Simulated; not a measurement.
# Liquid Na2CO3 at 1100 K (174 atoms): cost and accuracy of settings, part 2 of 2

One fixed geometry of liquid Na2CO3 at 1100 K (174 atoms) is solved on a ladder of settings. A setting counts as converged where the r.m.s. difference of forces stays under 1 % of the r.m.s. force.

Kohn-Sham DFT, PBE, PAW (set soft_2), plane waves.

The cell: 29 C, 87 O and 58 Na. The starting topology of bonds comes from the classical model. Sampling is at Γ alone, for a cell whose shortest periodic width is 14 Å.

So far. Step 5 (Functional LDA): Forces differ from the reference by 321 meV/Å r.m.s., 14 % of their size; the pressure by -4.8 GPa and the gap by -0.13 eV. Step 6 (Support functions high): Forces differ from the reference by 5.7 meV/Å r.m.s., 0.24 % of their size, well within a tolerance of 1 %; the energy by -5.3 meV/atom and the pressure by -0.024 GPa. It took 7.7 min and 19 cycles; the reference's time can't be set against it, since the two runs asked for unlike analyses.

## Step 9: Structure statistics

These statistics describe the geometry on which the runs were made.

Density 1.99 g/cm³, 14.77 Å³ an atom.

Pair distribution functions g(r), in bins of 0.2 Å:

| r (Å) | total | O-O | O-Na | O-C | Na-Na | Na-C | C-C |
| --- | --- | --- | --- | --- | --- | --- | --- |
| 1.10 | 0.34 | 0.00 | 0.00 | 2.06 | 0.00 | 0.00 | 0.00 |
| 1.30 | 3.33 | 0.00 | 0.00 | 20.00 | 0.00 | 0.00 | 0.00 |
| 1.50 | 0.00 | 0.00 | 0.00 | 0.00 | 0.00 | 0.00 | 0.00 |
| 1.70 | 0.00 | 0.00 | 0.00 | 0.00 | 0.00 | 0.00 | 0.00 |
| 1.90 | 0.02 | 0.07 | 0.00 | 0.00 | 0.00 | 0.00 | 0.00 |
| 2.10 | 0.99 | 3.17 | 0.57 | 0.00 | 0.00 | 0.00 | 0.00 |
| 2.30 | 1.36 | 1.73 | 2.73 | 0.00 | 0.00 | 0.23 | 0.00 |
| 2.50 | 1.09 | 0.00 | 3.08 | 0.00 | 0.19 | 0.39 | 0.00 |
| 2.70 | 1.02 | 0.11 | 2.03 | 0.00 | 0.26 | 2.58 | 0.00 |
| 2.90 | 0.94 | 0.38 | 1.11 | 0.14 | 0.78 | 3.33 | 0.00 |
| 3.10 | 0.80 | 0.73 | 0.78 | 0.25 | 0.88 | 1.96 | 0.00 |
| 3.30 | 0.91 | 0.82 | 0.73 | 0.26 | 1.55 | 2.20 | 0.22 |
| 3.50 | 0.91 | 1.09 | 0.66 | 0.52 | 1.24 | 1.69 | 0.19 |
| 3.70 | 1.10 | 0.83 | 1.04 | 0.97 | 1.86 | 1.35 | 0.71 |
| 3.90 | 1.03 | 1.09 | 0.92 | 1.20 | 1.44 | 0.52 | 0.95 |
| 4.10 | 1.07 | 1.00 | 1.04 | 1.55 | 1.05 | 0.76 | 0.58 |
| 4.30 | 1.01 | 1.23 | 0.91 | 1.19 | 1.19 | 0.43 | 0.80 |
| 4.50 | 1.00 | 1.27 | 0.90 | 1.26 | 0.76 | 0.48 | 1.44 |
| 4.70 | 1.00 | 1.09 | 0.78 | 1.55 | 0.90 | 0.47 | 1.85 |
| 4.90 | 1.05 | 1.16 | 0.89 | 1.32 | 1.08 | 0.48 | 2.44 |
| 5.10 | 0.98 | 1.27 | 0.86 | 1.25 | 0.80 | 0.40 | 1.31 |
| 5.30 | 1.06 | 1.06 | 1.06 | 1.02 | 0.96 | 0.93 | 2.27 |
| 5.50 | 0.96 | 0.79 | 0.99 | 1.16 | 0.96 | 0.88 | 1.29 |
| 5.70 | 1.07 | 1.15 | 1.00 | 1.04 | 1.06 | 1.12 | 1.26 |
| 5.90 | 1.06 | 0.97 | 1.06 | 0.99 | 1.03 | 1.46 | 0.84 |
| 6.10 | 1.02 | 0.99 | 1.02 | 1.03 | 0.99 | 1.22 | 0.72 |
| 6.30 | 0.97 | 0.89 | 1.01 | 0.88 | 0.86 | 1.31 | 0.74 |
| 6.50 | 0.99 | 0.90 | 1.10 | 0.84 | 1.06 | 1.15 | 0.63 |

Bonds by pair of elements; cutoffs follow the first minimum of g(r), held within bounds set by covalent radii, and pairs that aren't listed don't count as bonded:

| pair A-B | cutoff (Å) | bonds | mean length (Å) | spread (Å) | shortest (Å) | B about A | A about B |
| --- | --- | --- | --- | --- | --- | --- | --- |
| O-Na | 3.09 | 312 | 2.57 | 0.237 | 2.10 | 3.59 | 5.38 |
| O-C | 1.73 | 87 | 1.27 | 0.05 | 1.16 | 1 | 3 |

How many atoms have how many bonded neighbours:

| element | mean | 2 | 3 | 4 | 5 | 6 | 7 | 8 |
| --- | --- | --- | --- | --- | --- | --- | --- | --- |
| C | 3 | 0 | 29 | 0 | 0 | 0 | 0 | 0 |
| Na | 5.38 | 1 | 2 | 7 | 21 | 19 | 7 | 1 |
| O | 4.59 | 0 | 7 | 35 | 32 | 13 | 0 | 0 |

Bond angles, per cent of each kind in bins of 5°:

| angle (°) | O-Na-O | Na-O-Na | C-O-Na | O-C-O |
| --- | --- | --- | --- | --- |
| 40–45 | 2.1 | 0.0 | 0.0 | 0.0 |
| 45–50 | 5.3 | 0.0 | 0.0 | 0.0 |
| 50–55 | 4.2 | 0.5 | 0.6 | 0.0 |
| 55–60 | 1.2 | 0.2 | 0.6 | 0.0 |
| 60–65 | 1.1 | 2.3 | 0.6 | 0.0 |
| 65–70 | 1.8 | 3.5 | 0.6 | 0.0 |
| 70–75 | 4.7 | 5.8 | 6.4 | 0.0 |
| 75–80 | 6.3 | 6.7 | 5.8 | 0.0 |
| 80–85 | 5.6 | 9.0 | 7.0 | 0.0 |
| 85–90 | 6.5 | 11.5 | 11.5 | 0.0 |
| 90–95 | 6.5 | 7.4 | 7.0 | 0.0 |
| 95–100 | 5.3 | 8.1 | 10.9 | 0.0 |
| 100–105 | 5.0 | 8.3 | 8.3 | 1.1 |
| 105–110 | 7.1 | 3.7 | 2.9 | 6.9 |
| 110–115 | 6.1 | 4.8 | 5.1 | 13.8 |
| 115–120 | 4.0 | 3.0 | 5.8 | 36.8 |
| 120–125 | 5.0 | 3.2 | 2.6 | 27.6 |
| 125–130 | 2.2 | 2.3 | 1.9 | 11.5 |
| 130–135 | 3.5 | 1.6 | 3.2 | 2.3 |
| 135–140 | 3.9 | 1.6 | 2.2 | 0.0 |
| 140–145 | 3.5 | 2.3 | 3.2 | 0.0 |
| 145–150 | 2.1 | 2.3 | 3.2 | 0.0 |
| 150–155 | 2.2 | 2.3 | 2.9 | 0.0 |
| 155–160 | 1.4 | 2.3 | 3.5 | 0.0 |
| 160–165 | 1.2 | 2.8 | 1.0 | 0.0 |
| 165–170 | 1.1 | 1.6 | 1.6 | 0.0 |
| 170–175 | 0.6 | 2.5 | 0.6 | 0.0 |
| 175–180 | 0.3 | 0.5 | 0.6 | 0.0 |

Bond angles (no mean is given where the spread exceeds 20°):

| angle | count | mean (°) | spread (°) |
| --- | --- | --- | --- |
| O-Na-O | 719 | - | - |
| Na-O-Na | 434 | - | - |
| C-O-Na | 312 | - | - |
| O-C-O | 87 | 119 | 5.6 |

Bond length by coordination (bonds to H left out):

| element | coordination | atoms | mean bond length (Å) |
| --- | --- | --- | --- |
| Na | 2 | 1 | 2.73 |
| Na | 3 | 2 | 2.42 |
| Na | 4 | 7 | 2.47 |
| Na | 5 | 21 | 2.54 |
| Na | 6 | 19 | 2.60 |
| Na | 7 | 7 | 2.61 |
| Na | 8 | 1 | 2.64 |
| O | 3 | 7 | 2.04 |
| O | 4 | 35 | 2.20 |
| O | 5 | 32 | 2.33 |
| O | 6 | 13 | 2.41 |

First main peaks of g(r), for some of the pairs, lie near 2.2 Å (O-O), 2.4 Å (O-Na), 1.3 Å (O-C) and 2.8 Å (Na-C). Counting bonds as in the table, all C atoms have 3, 36 % of Na atoms have 5 and 40 % of O atoms have 4 bonded neighbours.

Local excerpt of 11 atoms (numbers count through the whole input) about O96, which has 6 bonded neighbours where the commonest count for O is 4; x, y, z are measured from there.

| atom | x | y | z | distance (Å) | bonds | Löwdin charge (e) | Fx | Fy | Fz (eV/Å) |
| --- | --- | --- | --- | --- | --- | --- | --- | --- | --- |
| O96 | 0.00 | 0.00 | 0.00 | 0.00 | 6 | -0.64 | -7.15 | 2.04 | 1.18 |
| C93 | 1.06 | -0.56 | 0.15 | 1.21 | 3 | 0.68 | 3.02 | 2.20 | 1.12 |
| O94 | 1.74 | -0.75 | -0.82 | 2.06 | 6 | -0.62 | 3.70 | -3.75 | -10.22 |
| O95 | 1.86 | -0.48 | 1.11 | 2.22 | 5 | -0.67 | 0.60 | -0.60 | 7.89 |
| Na126 | -0.95 | -0.43 | -2.04 | 2.29 | 5 | 0.77 | -0.17 | 0.02 | -0.03 |
| Na155 | -1.90 | 1.83 | 0.31 | 2.66 | 6 | 0.79 | 0.36 | 0.23 | 0.72 |
| Na150 | 1.03 | 1.99 | 1.53 | 2.71 | 8 | 0.81 | 0.49 | -0.18 | 0.61 |
| Na174 | -1.46 | -1.52 | 1.75 | 2.74 | 6 | 0.79 | 0.03 | -0.37 | -0.22 |
| Na133 | 1.24 | 1.37 | -2.17 | 2.85 | 5 | 0.79 | 0.65 | -0.43 | 0.33 |
| O46 | 0.00 | 2.93 | -1.04 | 3.11 | 6 | -0.64 | -2.89 | -4.94 | -6.55 |
| O15 | -1.36 | 0.97 | 2.64 | 3.12 | 6 | -0.67 | -2.02 | 0.99 | -0.99 |

The column of bonds counts only the pairs O-Na within 3.09 Å, O-C within 1.73 Å; other neighbours, such as metal atoms beside each other in a compound, aren't counted, and periodic images can show an atom twice.

## Step 10: What came out

| Property | Result |
| --- | --- |
| free energy per atom | -821.2373 eV/atom |
| pressure | 6.177 GPa |
| r.m.s. force component | 2.368 eV/Å |
| gap (highest filled to lowest empty level) | 0.9234 eV |
| wall time of the 5 DFT runs | 11 min |

In words: No finished run tests a higher cutoff or a denser k-mesh on its own, so convergence there is open. Of the numerical variants, support functions high (0.24 %) and support functions medium (0.25 %) stay within 1 % of the reference; cutoff 350 eV (1.2 %) lies over 1 %. The change to functional LDA moves the forces by 321 meV/Å r.m.s. (14 %). At 174 atoms the fastest of the runs at a preset level, support functions medium, takes roughly 4.0 times the time of plane waves (whose run also made extra analyses, so the like-for-like ratio is larger), in 15 SCF cycles against 11. In energy the support functions at preset levels lie below plane waves at 420 eV. Their grid holds more waves than that cutoff, so part of the difference is likely the reference's own basis error.

Between filled and empty levels lie 0.923 eV (at Γ alone); a semilocal functional tends to put such gaps too low. In a disordered cell it changes from sample to sample and from frame to frame. Counting bonds as in the table, all C atoms have 3, 36 % of Na atoms have 5 and 40 % of O atoms have 4 bonded neighbours.

What to keep in mind: The force components of 2.4 eV/Å r.m.s. reflect the temperature of the frame as well as the gap between the generating potential and DFT. The pressure of 6.2 GPa is that of one thermal frame, in which the classical model's bond lengths enter as well as the volume, without the kinetic term.

Wall times in the study that this comes from, which may hold more runs than are used here (SCF and DOS, Na2CO3, 174 atoms, k-mesh 1×1×1), all on 16 threads of Arm Neoverse V2, shared host:

| level | cutoff | wall time |
| --- | --- | --- |
| PBE | 420 eV | 28 s |
| PBE, medium-accuracy support functions | 464 eV | 1.9 min |
| PBE | 350 eV | 21 s |
| LDA | 420 eV | 25 s |
| PBE, high-accuracy support functions | 631 eV | 7.7 min |

[Hosts, paths, dates, database ids (printed as entryN), source tags and the programs' standing remarks are cut or masked in the printed files.]
